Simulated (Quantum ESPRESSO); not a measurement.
# The (110) face of zinc-blende GaP (22-atom slab): surface electronic structure, part 4 of 4

How far below the vacuum do the levels of the (110) face of zinc-blende GaP (22-atom slab) lie, and where along the normal do they sit?

Quantum ESPRESSO 7.5; DFT, PBEsol, plane waves, ultrasoft GBRV pseudopotentials, scalar-relativistic.

So far, gap on the k-mesh (eV): step 3 (self-consistent run) 1.18.

### 5. Projected DOS and spectra (continued)

Sums over each group's atoms; left-over states aren't shared out by site. Site centres, by row:

| group | element | shell | occupied states | centre of occupied part (eV) | centre up to the window's top (eV) |
| --- | --- | --- | --- | --- | --- |
| layer 1 | P | 3s | 1.568 | -8.376 | -7.284 |
| layer 1 | P | 3p | 3.65 | -2.215 | -1.057 |
| layer 1 | Ga | 4p | 1.634 | -4.013 | -0.7244 |
| layer 1 | Ga | 3d | 9.979 | -14.45 | -14.44 |
| layer 1 | Ga | 4s | 1.123 | -6.46 | -3.226 |
| layer 2 | Ga | 4p | 1.9 | -4.312 | -1.525 |
| layer 2 | Ga | 3d | 9.988 | -14.29 | -14.28 |
| layer 2 | Ga | 4s | 1.025 | -6.942 | -3.191 |
| layer 2 | P | 3s | 1.418 | -9.705 | -7.517 |
| layer 2 | P | 3p | 3.622 | -3.351 | -2.236 |
| layer 3 | Ga | 4p | 1.909 | -4.446 | -1.535 |
| layer 3 | Ga | 3d | 9.989 | -14.41 | -14.4 |
| layer 3 | Ga | 4s | 1.021 | -7.1 | -3.314 |
| layer 3 | P | 3s | 1.416 | -9.652 | -7.383 |
| layer 3 | P | 3p | 3.63 | -3.282 | -2.146 |
| middle | Ga | 4p | 1.919 | -4.421 | -1.527 |
| middle | Ga | 3d | 9.985 | -14.36 | -14.35 |
| middle | Ga | 4s | 1.018 | -7.108 | -3.335 |
| middle | P | 3s | 1.415 | -9.709 | -7.392 |
| middle | P | 3p | 3.627 | -3.307 | -2.157 |
| other layers | Ga | 4p | 13.12 | -4.36 | -1.423 |
| other layers | Ga | 3d | 69.92 | -14.37 | -14.36 |
| other layers | Ga | 4s | 7.238 | -6.984 | -3.291 |
| other layers | P | 3s | 10.06 | -9.487 | -7.399 |
| other layers | P | 3p | 25.4 | -3.149 | -2.009 |

The spectra weight each projected shell by its atomic cross section (Dirac–Hartree–Slater) and angular factor, for unpolarised light with the analyser at 45° from the beam. Broadening, on top of any smearing of the DOS itself: a Gaussian of 0.2 eV and a Lorentzian of 0.1 eV plus 0.05 times the binding energy (full widths). Each atom is damped by exp[−depth/(λ cos θ)], θ = 60° from the normal, λ from the universal curve. Curves are cut 10 eV under the photon energy, above any shell that the free atom's threshold puts out of reach, or at the lower edge of the window: 11.2 eV at 21.2 eV, 16.5 eV at 60 eV, 16.5 eV at 150 eV, 16.5 eV at 1486.7 eV and 16.5 eV at 8047.8 eV. Dipole terms alone, which is rough above 3 keV; no background, satellites or final-state effects.

How the area divides among the shells (%):

| shell | 21.2 eV | 60 eV | 150 eV | 1486.7 eV | 8047.8 eV |
| --- | --- | --- | --- | --- | --- |
| P 3s | 4.2 | 2.6 | 1.2 | 5.5 | 23.2 |
| P 3p | 67.6 | 6.9 | 3.0 | 3.4 | 3.4 |
| Ga 4p | 27.8 | 0.3 | 0.2 | 2.1 | 6.4 |
| Ga 3d | 0.0 | 89.6 | 95.3 | 86.0 | 41.1 |
| Ga 4s | 0.4 | 0.6 | 0.3 | 3.0 | 25.9 |

### 6. Bands by layer

 It starts from the last accepted geometry of the run before, which hadn't met its force target.

Contents of bands.in:

```
&control
  calculation = 'bands'
  prefix = 'pes'
  outdir = './tmp'
  pseudo_dir = './pp'
  verbosity = 'high'
/
&system
  ibrav = 0
  nat = 22
  ntyp = 2
  ecutwfc = 40.0
  ecutrho = 200.0
  occupations = 'smearing'
  nbnd = 157
  smearing = 'fd'
  degauss = 0.00147
/
&electrons
  conv_thr = 1.3e-07
  mixing_beta = 0.3
  electron_maxstep = 120
  mixing_mode = 'local-TF'
  diago_full_acc = .true.
/
ATOMIC_SPECIES
P 30.9738 p_pbesol_v1.5.uspp.F.UPF
Ga 69.7230 ga_pbesol_v1.4.uspp.F.UPF
CELL_PARAMETERS angstrom
 3.854438940 0.000000000 0.000000000
 0.000000000 5.451001510 0.000000000
 0.000000000 0.000000000 33.572194020
ATOMIC_POSITIONS crystal
P 0.500000000 0.247251580 0.791567270
Ga 0.000000000 0.023572680 0.779940220
Ga 0.500000000 0.491366620 0.730463980
P 0.000000000 0.736560040 0.728530410
Ga 0.000000000 0.002162260 0.671937400
P 0.500000000 0.249969500 0.672113360
Ga 0.500000000 0.500000000 0.614810460
P 0.000000000 0.750000000 0.614810460
Ga 0.000000000 0.000000000 0.557405230
P 0.500000000 0.250000000 0.557405230
Ga 0.500000000 0.500000000 0.500000000
P 0.000000000 0.750000000 0.500000000
Ga 0.000000000 0.000000000 0.442594770
P 0.500000000 0.250000000 0.442594770
Ga 0.500000000 0.500000000 0.385189540
P 0.000000000 0.750000000 0.385189540
Ga 0.000000000 0.002162260 0.328062600
P 0.500000000 0.249969500 0.327886640
Ga 0.500000000 0.491366620 0.269536020
P 0.000000000 0.736560040 0.271469590
Ga 0.000000000 0.023572680 0.220059780
P 0.500000000 0.247251580 0.208432730
K_POINTS crystal
36
 0.50000000 0.00000000 0.00000000 1
 0.45000000 0.00000000 0.00000000 1
 0.40000000 0.00000000 0.00000000 1
 0.35000000 0.00000000 0.00000000 1
 0.30000000 0.00000000 0.00000000 1
 0.25000000 0.00000000 0.00000000 1
 ! [... 28 more points ...]
 0.50000000 0.12500000 0.00000000 1
 0.50000000 0.06250000 0.00000000 1
```

On the command line:

```bash
> OMP_NUM_THREADS=1 mpirun -n 4 pw.x -nk 4 -in bands.in > bands.out
```

The log of the run:

```text
[banner, memory and clock lines left out]
Program PWSCF v.7.5 starts

          URL

     Atomic positions and unit cell read from directory:
     ./tmp/pes.save/

     Message from routine setup:
     using ibrav=0 with symmetry is DISCOURAGED, use correct ibrav instead

     G-vector sticks info

     bravais-lattice index     =            0
     lattice parameter (alat)  =       7.2838  a.u.
     unit-cell volume          =    4760.0750 (a.u.)^3
     number of atoms/cell      =           22
     number of atomic types    =            2
     number of electrons       =       264.00
     number of Kohn-Sham states=          157
     kinetic-energy cutoff     =      40.0000  Ry
     charge density cutoff     =     200.0000  Ry
     Exchange-correlation= SLA  PW   PSX  PSC
                           (   1   4  10   8   0   0   0)

     celldm(1)=   7.283834  celldm(2)=   0.000000  celldm(3)=   0.000000
     celldm(4)=   0.000000  celldm(5)=   0.000000  celldm(6)=   0.000000

     crystal axes: (cart. coord. in units of alat)
               a(1) = (   1.000000   0.000000   0.000000 )
               a(2) = (   0.000000   1.414214   0.000000 )
               a(3) = (   0.000000   0.000000   8.710008 )

     reciprocal axes: (cart. coord. in units 2 pi/alat)
               b(1) = (  1.000000  0.000000  0.000000 )
               b(2) = (  0.000000  0.707107  0.000000 )
               b(3) = (  0.000000  0.000000  0.114810 )

     PseudoPot. # 1 for P  read from file:
     ./pp/p_pbesol_v1.5.uspp.F.UPF
     Pseudo is Ultrasoft + core correction, Zval =  5.0
     Generated by new atomic code, or converted to UPF format
     Using radial grid of  903 points,  6 beta functions with:
                l(1) =   0
                l(2) =   0
                l(3) =   1
[...]
Q(r) pseudized with  8 coefficients,  rinner =    1.300   1.300   1.300
                                                       1.300   1.300

     PseudoPot. # 2 for Ga read from file:
     ./pp/ga_pbesol_v1.4.uspp.F.UPF
     Pseudo is Ultrasoft + core correction, Zval = 19.0
     Generated by new atomic code, or converted to UPF format
     Using radial grid of  871 points,  6 beta functions with:
[...]
l(5) =   2
                l(6) =   2
     Q(r) pseudized with  8 coefficients,  rinner =    1.250   1.250   1.250
                                                       1.250   1.250

     atomic species   valence    mass     pseudopotential
     P                 5.00    30.97380     P ( 1.00)
     Ga               19.00    69.72300     Ga( 1.00)

      4 Sym. Ops. (no inversion) found

                                    s                        frac. trans.

      isym =  1     identity

 cryst.   s( 1) = (     1          0          0      )
                  (     0          1          0      )
                  (     0          0          1      )

[...]
isym =  4     inv. 180 deg rotation - cart. axis [1,0,0]

 cryst.   s( 4) = (    -1          0          0      )
[...]
cart.    s( 4) = ( -1.0000000  0.0000000  0.0000000 )
                  (  0.0000000  1.0000000  0.0000000 )
                  (  0.0000000  0.0000000  1.0000000 )

   Cartesian axes

     site n.     atom                  positions (alat units)
         1        P      tau(   1) = (   0.5000000   0.3496666   6.8945573  )
         2        Ga     tau(   2) = (   0.0000000   0.0333368   6.7932856  )
         3        Ga     tau(   3) = (   0.5000000   0.6948976   6.3623471  )
         4        P      tau(   4) = (   0.0000000   1.0416535   6.3455057  )
         5        Ga     tau(   5) = (   0.0000000   0.0030579   5.8525801  )
         6        P      tau(   6) = (   0.5000000   0.3535104   5.8541127  )
[...]
Crystallographic axes

     site n.     atom                  positions (cryst. coord.)
[...]
19        Ga     tau(  19) = (  0.5000000  0.4913666  0.2695360  )
        20        P      tau(  20) = (  0.0000000  0.7365600  0.2714696  )
        21        Ga     tau(  21) = (  0.0000000  0.0235727  0.2200598  )
        22        P      tau(  22) = (  0.5000000  0.2472516  0.2084327  )

     number of k points=    36  Fermi-Dirac smearing, width (Ry)=  0.0015
                       cart. coord. in units 2pi/alat
        k(    1) = (   0.5000000   0.0000000   0.0000000), wk =   0.0555556
        k(    2) = (   0.4500000   0.0000000   0.0000000), wk =   0.0555556
        k(    3) = (   0.4000000   0.0000000   0.0000000), wk =   0.0555556
[...]
cryst. coord.
[...]
k(   35) = (   0.5000000   0.1250000   0.0000000), wk =   0.0555556
        k(   36) = (   0.5000000   0.0625000   0.0000000), wk =   0.0555556

     Dense  grid:   227467 G-vectors     FFT dimensions: (  36,  48, 288)

     Smooth grid:   162775 G-vectors     FFT dimensions: (  30,  45, 256)

     Dynamical RAM for                 wfc:      48.72 MB

     Dynamical RAM for     wfc (w. buffer):      48.72 MB

     Dynamical RAM for           str. fact:       6.94 MB

     Dynamical RAM for           local pot:       0.00 MB

     Dynamical RAM for          nlocal pot:     122.87 MB

     Dynamical RAM for                qrad:       2.27 MB

     Dynamical RAM for          rho,v,vnew:      21.80 MB

     Dynamical RAM for           G-vectors:      14.26 MB

     Dynamical RAM for          h,s,v(r/c):       4.51 MB

     Dynamical RAM for          <psi|beta>:       0.95 MB

     Dynamical RAM for                 psi:      97.43 MB

     Dynamical RAM for                hpsi:      97.43 MB

     Dynamical RAM for                spsi:      97.43 MB

     Dynamical RAM for      wfcinit/wfcrot:      98.00 MB

     Dynamical RAM for           addusdens:     173.54 MB

     Check: negative core charge=   -0.000001

     The potential is recalculated from file :
     ./tmp/pes.save/charge-density

     negative rho (up, down):  7.355E-04 0.000E+00
     Starting wfcs are  176 randomized atomic wfcs

     Band Structure Calculation
     Davidson diagonalization with overlap

     Computing kpt #:     1  of     9 on this pool

     Computing kpt #:     2  of     9 on this pool

     Computing kpt #:     3  of     9 on this pool
     c_bands:  1 eigenvalues not converged

     Computing kpt #:     4  of     9 on this pool
```

The job ended after 10 min (4 MPI ranks of Arm Neoverse V2, shared host).

The run was cut off at its time limit.

### 7. Outcome

- ionisation potential: 5.33 eV
- electron affinity (Kohn–Sham): 4.16 eV

In words: The valence top of the (110) face of zinc-blende GaP (22-atom slab) lies 5.33 eV below the vacuum and the lowest empty level 4.16 eV. The layer-resolved bands weren't obtained. At 21.2 eV the valence spectrum has its highest listed peaks within 10.8 eV at 0.5 eV (P 3p), 1.8 eV (P 3p), 2.4 eV (P 3p) and 6.3 eV (P 3p). At 1486.7 eV the valence spectrum has its highest listed peaks within 13 eV at 1.8 eV (P 3p), 2.5 eV (mixed, P 3p leading), 3.1 eV (mixed, P 3p leading), 6.3 eV (Ga 4s) and 10.0 eV (P 3s), and the deeper Ga 3d line at 14.4 eV is higher still (without the spin–orbit splitting that a measurement shows). The shell named is the one with most of the intensity, cross sections included, not always the one with most states there. In the main run, from 1486.7 eV towards hard X-rays the Ga 4s share grows by 23 points, as its cross section falls more slowly with photon energy than those of the shells it gains on. Semilocal functionals put filled localised shells such as Ga 3d too near the top of the filled states. The affinity uses the Kohn–Sham gap, which is too small, so the true affinity is lower and the true ionisation potential usually higher.

[Logs are printed without paths, hosts, clocks, repeated set-up lines and the standing remarks that a program may print on its own settings, such as how far it seeks lower states.]

[Hosts, paths, dates, database ids (printed as entryN), source tags and the programs' standing remarks are cut or masked in the printed files.]

[Maps of the electrostatic potential energy from the unnamed code leave out the sawtooth potential of an applied field or a dipole correction, so their vacuum need not be flat; work functions include it.]
